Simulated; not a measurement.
## ZrPbO3 (model cell, started as cubic perovskite with Zr in the octahedra): a soft mode frozen in

Wanted: the energy along a soft mode of ZrPbO3 (model cell, started as cubic perovskite with Zr in the octahedra) and the structure at the end.

Program: an electronic-structure code. Level of theory: DFT LDA, scalar-relativistic, plane waves, PAW; PAW set soft_1. Results are calculated unless marked as measured.

## (1) Set-up

Symmetry: Pm-3m, No. 221, cubic system. Conventional cell: a = 4.108 Å, b = 4.108 Å, c = 4.108 Å, α = 90.00°, β = 90.00°, γ = 90.00°. Nearest to Pb lie 12 O at 2.91 Å. Nearest to Zr lie 6 O at 2.05 Å. Nearest to O lie 2 Zr at 2.05 Å. Farther neighbours and most contacts between anions are not listed.

## (2) Response at finite wavevector

The cell comes from relaxations at this level that are not shown. Stability and thermal properties need the whole zone. Linear response on a 4×4×4 q mesh gives force constants as far as a supercell of that size would, and the tensors from the zone-centre run are typed in so that the long-range dipole term is interpolated apart.

File input.yaml:

```yaml
crystal:
  lattice:
    - [4.108431557, 0.0, 0.0]
    - [0.0, 4.108431557, 0.0]
    - [0.0, 0.0, 4.108431557]
  atoms:
    - { symbol: Pb, position: [0.0, 0.0, 0.0] }
    - { symbol: Zr, position: [0.5, 0.5, 0.5] }
    - { symbol: O, position: [0.5, 0.5, 0.0] }
    - { symbol: O, position: [0.5, 0.0, 0.5] }
    - { symbol: O, position: [0.0, 0.5, 0.5] }
kpoints:
  mp_grid: { grid: [12, 12, 12] }
hamiltonian:
  xc: lda
  pseudopotentials: { kind: paw, paw: { folder: soft_1 }, xc_functional: pbe }
scf:
  occupations: { method: fixed }
output:
  eigenvalues: true
phonons:
  method: dfpt
  qmesh: [4, 4, 4]
  temperatures: { t_max: 1000, t_step: 50 }
  qpath:
    path:
      - [[0.0, 0.0, 0.0], [0.0, 0.5, 0.0], [0.5, 0.5, 0.0], [0.0, 0.0, 0.0], [0.5, 0.5, 0.5], [0.0, 0.5, 0.0]]
      - [[0.5, 0.5, 0.5], [0.5, 0.5, 0.0]]
    npoints: 10
  non_analytic_term:
    high_frequency_dielectric_tensor: [[6.9289, 0.0, 0.0], [0.0, 6.9289, 0.0], [0.0, 0.0, 6.9289]]
    born_effective_charges:
      - { species: Pb, tensor: [[3.9224, 0.0, 0.0], [0.0, 3.9224, 0.0], [0.0, 0.0, 3.9224]] }
      - { species: Zr, tensor: [[5.9156, 0.0, 0.0], [0.0, 5.9156, 0.0], [0.0, 0.0, 5.9156]] }
      - { species: O, tensor: [[-2.4858, 0.0, 0.0], [0.0, -2.4858, 0.0], [0.0, 0.0, -4.8664]] }
      - { species: O, tensor: [[-2.4858, 0.0, 0.0], [0.0, -4.8664, 0.0], [0.0, 0.0, -2.4858]] }
      - { species: O, tensor: [[-4.8664, 0.0, 0.0], [0.0, -2.4858, 0.0], [0.0, 0.0, -2.4858]] }
    source: "zone-centre run at this cell"
```

Launch:

```console
$ dft run input.yaml --threads 4 --pin off --max-ram 16384MiB --backend cpu --events-out ev --progress --plain --runs-dir out
```

Numbers of over 12 decimals in the logs are rounded to 6 here.

Output:

```text
Engine: dft, aarch64-unknown-linux-gnu
Pseudopotentials: kind: paw
Pseudopotential: Pb, paw, valence charge 14, recommended cutoff 420 eV (normal), soft_1/Pb.paw
Pseudopotential: Zr, paw, valence charge 12, recommended cutoff 420 eV (normal), soft_1/Zr.paw
Pseudopotential: O, paw, valence charge 6, recommended cutoff 420 eV (normal), soft_1/O.paw
Functional definition: SPW92
  exchange = slater_x
  correlation = pw_c
Crystal: 5 atoms, lattice volume = 69.347 Å³
Basis set: ecut = 420 eV, 1357 PW (Γ), exchange–correlation on 60×60×60 points (8 copies of the dense FFT grid, shifted against one another)
Bands: 27, of which v1, the nominal top of the filled ones, is band 22 counted from 1 (21 counted from 0)
Symmetry: 48 space group operations
k-points: 84 of 1728
Non-local potential: Pb, projectors of the file, l = 0: 2, l = 1: 2, l = 2: 2, l = 3: 1
Non-local potential: Zr, projectors of the file, l = 0: 3, l = 1: 2, l = 2: 2, l = 3: 1
Non-local potential: O, projectors of the file, l = 0: 2, l = 1: 2, l = 2: 1
PAW form: soft (Blöchl's): semilocal exchange-correlation on the pseudo side does not see the compensation charge
PAW frozen core: Pb, regenerated for the run's functional, and the local potential with it (the file was generated under x = pbe(κ = 0.804, μ = 0.219515), c = pbe(β = 0.066725))
PAW frozen core: Zr, regenerated for the run's functional, and the local potential with it (the file was generated under x = pbe(κ = 0.804, μ = 0.219515), c = pbe(β = 0.066725))
PAW frozen core: O, regenerated for the run's functional, and the local potential with it (the file was generated under x = pbe(κ = 0.804, μ = 0.219515), c = pbe(β = 0.066725))
PAW one-centre angular grid: Pb, 590 points (default); XC on 64 Gauss nodes
PAW one-centre angular grid: Zr, 590 points (default); XC on 64 Gauss nodes
PAW one-centre angular grid: O, 110 points (default); XC on 64 Gauss nodes
Initial density: superposition of atomic densities (chi_scale 0.1, normalization cell, long waves kept (reshape's long-wave potential 0.00 eV rms))
Initial wavefunctions: pseudopotential atomic-orbital guess
Functional: x = slater, c = lda
SCF iter   1: F=—  HF=-17353.761290 eV  |F-HF|=—  |Δ(HF+E_count)|=         —  Δρ=5.74e-2  dr2=4.06e0  ethr=3.10e-3  ⟨swp⟩=4.5  Hψ=8355  notcnv=0  defer=205
preconditioner: auto → Resta (q_TF=auto, 2.529 Å⁻¹)  ε∞=4.4  [insulator: Δε(μ)=2.468 eV  Ē_g=15.656 eV  n_scr=18 (ndim 8)  ℏωp=28.9 eV  f_vac=0.000  ε∞_Penn≈4.4]
SCF iter   2: F=—  HF=-17352.718992 eV  |F-HF|=—  |Δ(HF+E_count)|=    1.04e0  Δρ=3.27e-2  dr2=1.18e0  ethr=3.10e-3  ⟨swp⟩=3.2  Hψ=4682  notcnv=0  defer=163
SCF iter   3: F=—  HF=-17352.307646 eV  |F-HF|=—  |Δ(HF+E_count)|=   4.11e-1  Δρ=1.63e-2  dr2=2.03e-1  ethr=2.69e-3  ⟨swp⟩=2.9  Hψ=4128  notcnv=0  defer=196
SCF iter   4: F=—  HF=-17352.259142 eV  |F-HF|=—  |Δ(HF+E_count)|=   4.85e-2  Δρ=4.53e-3  dr2=8.39e-3  ethr=4.62e-4  ⟨swp⟩=2.7  Hψ=3663  notcnv=0  defer=240
SCF iter   5: F=—  HF=-17352.257696 eV  |F-HF|=—  |Δ(HF+E_count)|=   1.45e-3  Δρ=6.90e-4  dr2=4.45e-4  ethr=1.91e-5  ⟨swp⟩=2.1  Hψ=3627  notcnv=0  defer=242
SCF iter   6: F=—  HF=-17352.257645 eV  |F-HF|=—  |Δ(HF+E_count)|=   5.07e-5  Δρ=2.00e-4  dr2=2.91e-5  ethr=1.01e-6  ⟨swp⟩=2.5  Hψ=3489  notcnv=0  defer=239
SCF iter   7: F=—  HF=-17352.257642 eV  |F-HF|=—  |Δ(HF+E_count)|=   3.24e-6  Δρ=4.08e-5  dr2=1.38e-6  ethr=6.61e-8  ⟨swp⟩=2.1  Hψ=3106  notcnv=0  defer=192
SCF iter   8: F=—  HF=-17352.257641 eV  |F-HF|=—  |Δ(HF+E_count)|=   1.31e-6  Δρ=4.37e-6  dr2=1.37e-8  ethr=3.13e-9  ⟨swp⟩=2.0  Hψ=3230  notcnv=0  defer=99
SCF iter   9: F=—  HF=-17352.257641 eV  |F-HF|=—  |Δ(HF+E_count)|=   1.43e-9  Δρ=9.10e-7  dr2=5.37e-10  ethr=3.12e-11  ⟨swp⟩=2.0  Hψ=3606  notcnv=0  defer=99
SCF iter  10: F=—  HF=-17352.257641 eV  |F-HF|=—  |Δ(HF+E_count)|=  1.09e-10  Δρ=1.25e-7  dr2=1.09e-11  ethr=1.22e-12  ⟨swp⟩=1.5  Hψ=2591  notcnv=0  defer=99
SCF iter  11: F=-17352.257641 eV  HF=-17352.257641 eV  |F-HF|=0.00e0  |Δ(HF+E_count)|=  3.64e-12  Δρ=2.11e-8  dr2=2.06e-13  ethr=1.00e-12  ⟨swp⟩=11.6  Hψ=12885  notcnv=0
SCF 1 converged in 11 iterations: F = -17352.257641 eV  dr2 = 2.06e-13
  greatest PAW one-centre occupation: 0.995 electrons in one spin orbital (limit 2), on the Zr atom at site 1 (counted from 0), in its partial waves of l = 0
NSCF: frozen V_eff on 84 k-points
NSCF: frozen V_eff on 343 k-points
DFPT response loops at q = (0, 0, 0) (fractional): preconditioner auto → none (the input reference at scf.mixing.eps_inf says where Resta's filter doesn't serve); β = 0.50; Broyden in place of MSR1
NSCF: frozen V_eff on 1176 k-points
DFPT response loops at q = (0, 0, 0.25) (fractional): preconditioner auto → Resta (q_TF=auto, 2.529 Å⁻¹)  ε∞=5.0 (no band partly filled); β = 1.00, the filter's whole step (`scf.mixing.beta` (0.50) is not read by the response loops at its default; to damp them type it under 1.00, their step now; it binds the ground state too); Broyden in place of MSR1
NSCF: frozen V_eff on 686 k-points
DFPT response loops at q = (0, 0, -0.5) (fractional): mixed as the last ones told, above
NSCF: frozen V_eff on 2016 k-points
DFPT response loops at q = (0, 0.25, 0.25) (fractional): mixed as the last ones told, above
NSCF: frozen V_eff on 1176 k-points
DFPT response loops at q = (0, 0.25, -0.5) (fractional): mixed as the last ones told, above
NSCF: frozen V_eff on 686 k-points
DFPT response loops at q = (0, -0.5, -0.5) (fractional): mixed as the last ones told, above
NSCF: frozen V_eff on 3456 k-points
DFPT response loops at q = (0.25, 0.25, 0.25) (fractional): mixed as the last ones told, above
NSCF: frozen V_eff on 2016 k-points
DFPT response loops at q = (0.25, 0.25, -0.5) (fractional): mixed as the last ones told, above
NSCF: frozen V_eff on 1176 k-points
DFPT response loops at q = (0.25, -0.5, -0.5) (fractional): mixed as the last ones told, above
NSCF: frozen V_eff on 686 k-points
DFPT response loops at q = (-0.5, -0.5, -0.5) (fractional): mixed as the last ones told, above
SCF converged after 11 iterations
Free energy (F): -17352.257641 eV
Harris-Foulkes:  -17352.257641 eV  (|F-HF|=0.00e0)
Internal energy: -17352.257641 eV  (E = F + TS)
E sigma→0 (E₀):  -17352.257641 eV
Fermi energy:    9.786113 eV
--- Per-component energies (eV) ---
  E_band       = -110.516276
  E_kinetic    = 1113.215504
  E_local      = -2391.420308  (includes V_loc(G=0)·N_el)
  E_nonlocal   = 548.242943
  E_hartree    = 855.115358
  E_xc         = -572.310982
  E_vxc        = -596.719399  (∫ρ·V_xc dr)
  E_paw        = -13398.300134  (= ΣΔE_a)
  E_vpaw       = -494.068081  (= ΣTr[D̂ρ^β])
  E_aug_tail   = 0.002343  (compensation charges beyond the density's cutoff)
  E_ewald      = -3507.385905
  E_core_change = 0.583541  (= ΣΔE_core)
  E_smearing   = -0.000000  (= −TS)
  E_closure    = 0.000000  (closes the sum)
  Σ components = -17352.257641   (vs F -17352.257641, Δ=0.00e0)
--- Band table (eV; the first three rows and the last of 84) ---
  k-point 0: bands = [... 18 lower, 8.6921, 9.4279, 9.4279, 9.4279, 13.5092, 13.5092, 13.5092, 16.3548, ... 1 higher]
  k-point 1: bands = [... 18 lower, 8.6745, 9.2114, 9.4125, 9.4125, 13.5120, 13.6604, 13.6604, 15.9185, ... 1 higher]
  k-point 2: bands = [... 18 lower, 8.6271, 8.7801, 9.3865, 9.3865, 13.5198, 14.0505, 14.0505, 15.0317, ... 1 higher]
  k-point 83: bands = [... 18 lower, 6.2055, 9.7360, 9.7360, 9.7360, 15.5405, 15.5405, 15.5405, 17.2421, ... 1 higher]
--- Phonons (Γ-DFPT): 4 representative perturbations + reference (Σ response iterations 13) ---
  ASR residual: 9.928e-6 → 0.000e0 eV/Å²; symmetrization residual: 2.023e-6 eV/Å²
  ASR residual per site (eV/Å²): 3.27e-6 5.32e-6 9.93e-6 9.93e-6 9.93e-6
  Γ frequencies (cm⁻¹): -143.31 -143.31 -143.31 0.00 0.00 0.00 27.72 27.72 27.72 152.58 152.58 152.58 575.33 575.33 575.33
--- Phonons (arbitrary-q DFPT): 10 irreducible q on the 4×4×4 mesh ---
  q = [0.0000, 0.0000, 0.0000] (star 1, of the zone-centre solve; hermiticity 2.35e-7, symmetrization 6.06e-13): -143.31 -143.31 -143.31 -0.00 0.00 0.00 27.72 27.72 27.72 152.58 152.58 152.58 575.33 575.33 575.33
  q = [0.0000, 0.0000, 0.2500] (star 6, 9 solved perturbations in 4536 linear systems a pass and spin channel, the states on 588 of 1728 k-point pairs; hermiticity 1.95e-7, symmetrization 1.62e-13): -104.58 -104.58 28.37 28.37 74.76 87.41 118.29 118.29 157.30 157.30 169.66 348.49 573.40 573.40 747.36
  q = [0.0000, 0.0000, -0.5000] (star 3, 9 solved perturbations in 2646 linear systems a pass and spin channel, the states on 343 of 1728 k-point pairs; hermiticity 1.53e-7, symmetrization 1.46e-13): -58.62 -58.62 35.05 35.05 92.44 114.73 134.49 134.49 190.15 190.15 211.45 381.54 571.01 571.01 773.02
  q = [0.0000, 0.2500, 0.2500] (star 12, 9 solved perturbations in 7686 linear systems a pass and spin channel, the states on 1008 of 1728 k-point pairs; hermiticity 2.09e-7, symmetrization 2.31e-13): -133.35 -79.89 -68.11 18.02 93.59 105.66 145.86 151.67 162.51 217.83 244.61 348.06 571.08 609.63 777.92
  q = [0.0000, 0.2500, -0.5000] (star 12, 15 solved perturbations on 588 of 1728 k-point pairs; hermiticity 1.90e-7, symmetrization 8.51e-15): -134.04 -70.39 -68.25 -41.54 108.87 123.49 155.32 163.90 199.55 245.25 282.56 367.59 568.42 615.44 801.40
  q = [0.0000, -0.5000, -0.5000] (star 3, 9 solved perturbations in 2646 linear systems a pass and spin channel, the states on 343 of 1728 k-point pairs; hermiticity 1.76e-7, symmetrization 7.15e-14): -187.26 -99.48 -99.48 -17.90 116.79 139.01 139.01 207.95 207.95 314.08 314.08 353.40 565.54 629.82 827.51
  q = [0.2500, 0.2500, 0.2500] (star 8, 4 solved perturbations in 4536 linear systems a pass and spin channel, the states on 1728 of 1728 k-point pairs; hermiticity 1.46e-7, symmetrization 2.56e-13): -121.71 -115.78 -115.78 -11.88 -11.88 27.14 215.41 215.41 217.06 247.93 247.93 338.99 605.51 605.51 803.85
  q = [0.2500, 0.2500, -0.5000] (star 12, 9 solved perturbations in 7686 linear systems a pass and spin channel, the states on 1008 of 1728 k-point pairs; hermiticity 2.00e-7, symmetrization 1.27e-13): -143.18 -119.58 -93.44 -55.81 -51.80 40.70 214.85 228.20 258.41 264.61 282.14 350.09 601.43 615.99 823.73
  q = [0.2500, -0.5000, -0.5000] (star 6, 9 solved perturbations in 4536 linear systems a pass and spin channel, the states on 588 of 1728 k-point pairs; hermiticity 1.38e-7, symmetrization 2.99e-13): -190.06 -135.10 -135.10 -40.69 -40.69 -33.80 227.16 263.89 263.89 310.58 310.58 327.97 603.12 624.74 843.51
  q = [-0.5000, -0.5000, -0.5000] (star 1, 4 solved perturbations in 931 linear systems a pass and spin channel, the states on 343 of 1728 k-point pairs; hermiticity 2.07e-8, symmetrization 2.65e-13): -192.97 -192.97 -192.97 -55.14 -55.14 -55.14 296.16 296.16 296.16 302.67 302.67 302.67 619.61 619.61 857.66
  sum rule: each row above includes the acoustic sum rule's correction from the zone centre's row sums; it moved no ω² by more than (0.41 cm⁻¹)²
  mesh force constants: q→R imaginary residual 1.43e-18; ASR residual 9.928e-6 → 0.000e0 eV/Å²; symmetrization residual 2.487e-14 eV/Å²
  interpolated dispersion: 63 rows × 15 modes
  density of states and harmonic sums: on the 16×16×16 q-mesh, interpolated from the force constants of a 4×4×4 supercell (with the dipole–dipole term of supplied tensors)
  largest difference from the sums on the solved wave vectors: F 4.42e-2 eV, S 6.28e-5 and C_V 1.88e-5 eV/K
  zero-point energy: 0.220577 eV/cell   skipped modes (ω ≤ 0): 642, of them read as no rigid motion or as one in doubt: 639 (3.878e0 modes/cell left out, lowest -192.97 cm⁻¹)   left out of the sums: 2.59e-1 of the cell's modes: C_V's classical limit lies that fraction below 3 k_B per atom; for a crystal, a wire or a layer, F and S can be off by more, and a phonons.interpolated_qmesh denser along its periods is the remedy for the sampling
```

Run time: 40 min. Hardware: 4 threads of Arm Neoverse V1, shared host; peak memory 6.9 GiB; 2.6 h of CPU time.

The column dr2 measures how far the density is from self-consistency, as an energy; F and HF (Harris–Foulkes) agree once it is small.

Numbers from this step:

```
gap on the k-mesh                                       : 2.365 eV
volume per atom                                         : 13.87 Å³
sum-rule residual before enforcement                    : 9.93e-6 eV/Å²
lowest frequency on the path                            : -193.0 cm⁻¹
point group                                             : m-3m
highest frequency on the path or at a solved wavevector : 857.7 cm⁻¹
highest optical mode at the zone centre (no LO-TO term) : 575.3 cm⁻¹
lowest optical zone-centre mode                         : -143.3 cm⁻¹
lowest mode on the q mesh (acoustic modes at Γ apart)   : -193.0 cm⁻¹
```

Frequencies (cm⁻¹) solved at each irreducible wavevector; negative means imaginary. Frequencies by wavevector, by row:

```csv
q in reciprocal lattice units,star,mode 1,mode 2,mode 3,mode 4,mode 13,mode 14,mode 15
0 0 0,1,-143.3,-143.3,-143.3,0,575.3,575.3,575.3
0 0 0.25,6,-104.6,-104.6,28.4,28.4,573.4,573.4,747.4
0 0 -0.5,3,-58.6,-58.6,35,35,571,571,773
0 0.25 0.25,12,-133.3,-79.9,-68.1,18,571.1,609.6,777.9
0 0.25 -0.5,12,-134,-70.4,-68.2,-41.5,568.4,615.4,801.4
0 -0.5 -0.5,3,-187.3,-99.5,-99.5,-17.9,565.5,629.8,827.5
0.25 0.25 0.25,8,-121.7,-115.8,-115.8,-11.9,605.5,605.5,803.9
0.25 0.25 -0.5,12,-143.2,-119.6,-93.4,-55.8,601.4,616,823.7
0.25 -0.5 -0.5,6,-190.1,-135.1,-135.1,-40.7,603.1,624.7,843.5
-0.5 -0.5 -0.5,1,-193,-193,-193,-55.1,619.6,619.6,857.7
```

Interpolated from a 4×4×4 q mesh, with the LO-TO term (at Γ the limit along the path; where Γ stands inside the path, tables give the limit on arrival). The phonon branches at the labelled points (cm⁻¹):

```csv
point,branch 1,branch 2,branch 3,branch 4,branch 12,branch 13,branch 14,branch 15
Γ,-143,-143,0,0,320,575,575,708
halfway,-105,-105,28,28,348,573,573,747
X,-59,-59,35,35,382,571,571,773
halfway,-134,-70,-68,-42,368,568,615,801
M,-187,-100,-100,-18,353,566,630,828
halfway,-133,-80,-68,18,348,571,610,778
Γ,-143,-143,0,0,320,575,575,708
halfway,-122,-116,-116,-12,339,606,606,804
R,-193,-193,-193,-55,303,620,620,858
halfway,-143,-120,-93,-56,350,601,616,824
X,-59,-59,35,35,382,571,571,773
jump to R,-193,-193,-193,-55,303,620,620,858
halfway,-190,-135,-135,-41,328,603,625,844
M,-187,-100,-100,-18,353,566,630,828
```

Symmetry leaves 10 wavevectors to solve. The lowest mode among them, the acoustic zeros apart, lies at q = (-0.5, -0.5, -0.5) and is imaginary, 193.0i cm⁻¹, so the energy falls along it.

## (3) The mode frozen in, largest atomic shift 0 Å

The mode followed lies at q = (-0.5, -0.5, -0.5) with frequency 193.0i cm⁻¹ and is 3-fold degenerate, the softest among the wavevectors solved. At small amplitude the distorted cell has space group no. 140 by a symmetry search on the positions. The undistorted cell that holds it gives the zero of energy on the same k mesh.

System of this step: ZrPbO3 (model cell, started as cubic perovskite with Zr in the octahedra). It takes space group Pm-3m (No. 221, cubic). The conventional cell has a = 4.108 Å, b = 4.108 Å, c = 4.108 Å, α = 90.00°, β = 90.00°, γ = 90.00°. Nearest to Pb lie 12 O at 2.91 Å. Nearest to Zr lie 6 O at 2.05 Å. O has 2 Zr at 2.05 Å nearest. Farther neighbours and most contacts between anions are not listed.

File input.yaml:

```yaml
crystal:
  lattice:
    - [4.108431557, 4.108431557, 0.0]
    - [4.108431557, 0.0, 4.108431557]
    - [4.108431557, 0.0, -4.108431557]
  atoms:
    - { symbol: Pb, position: [0.0, 0.0, 0.0] }
    - { symbol: Pb, position: [0.0, 0.5, 0.5] }
    - { symbol: Zr, position: [0.5, 0.25, 0.75] }
    - { symbol: Zr, position: [0.5, 0.75, 0.25] }
    - { symbol: O, position: [0.5, 0.0, 0.0] }
    - { symbol: O, position: [0.5, 0.5, 0.5] }
    - { symbol: O, position: [0.0, 0.5, 0.0] }
    - { symbol: O, position: [0.0, 0.0, 0.5] }
    - { symbol: O, position: [0.5, 0.0, 0.5] }
    - { symbol: O, position: [0.5, 0.5, 0.0] }
kpoints:
  mp_grid: { grid: [8, 8, 8] }
hamiltonian:
  xc: lda
  pseudopotentials: { kind: paw, paw: { folder: soft_1 }, xc_functional: pbe }
scf:
  occupations: { method: gaussian, width: 0.02 }
output:
  forces: true
  stress: true
  eigenvalues: true
```

Output:

```text
[...]
Crystal: 10 atoms, lattice volume = 138.694 Å³
Basis set: ecut = 420 eV, 2733 PW (Γ)
Bands: 54, of which v1, the nominal top of the filled ones, is band 44 counted from 1 (43 counted from 0)
Symmetry: 96 space group operations
[...]
k-points: 29 of 512
[...]
k-point 0: bands = [... 40 lower, 9.4278, 9.7359, 9.7359, 9.7359, 13.5091, 13.5091, 13.5091, 15.5405, ... 4 higher]
  k-point 1: bands = [... 40 lower, 9.3220, 9.6740, 9.6740, 9.6915, 13.6524, 13.6921, 13.6921, 15.0774, ... 4 higher]
  k-point 2: bands = [... 40 lower, 9.0587, 9.4956, 9.4956, 9.5671, 13.8944, 14.0993, 14.1662, 14.1662, ... 4 higher]
  k-point 28: bands = [... 40 lower, 9.1728, 9.1728, 9.3538, 9.3538, 13.2826, 13.2826, 14.6046, 14.6046, ... 4 higher]
[key lines of the parts left out:]
SCF converged after 7 iterations
Free energy (F): -34704.515210 eV
Fermi energy:    10.968769 eV
P = ⅓ Tr σ = -0.0028 GPa (-0.028 kbar)
```

Elapsed: 3.5 s, on 4 threads; peak memory 0.55 GiB.

Numbers from this step:

```yaml
pressure: -0.002793 GPa
energy_from_the_undistorted_cell: 0 meV/atom
```

At this level the gap is 2.37 eV on the k-mesh of the self-consistent run, which can miss the band edges.

(Part 1 of 3 ends here.)

[Logs are printed without paths, hosts, clocks, repeated set-up lines and the standing remarks that a program may print on its own settings, such as how far it seeks lower states.]

[Hosts, paths, dates, database ids (printed as entryN), source tags and the programs' standing remarks are cut or masked in the printed files.]
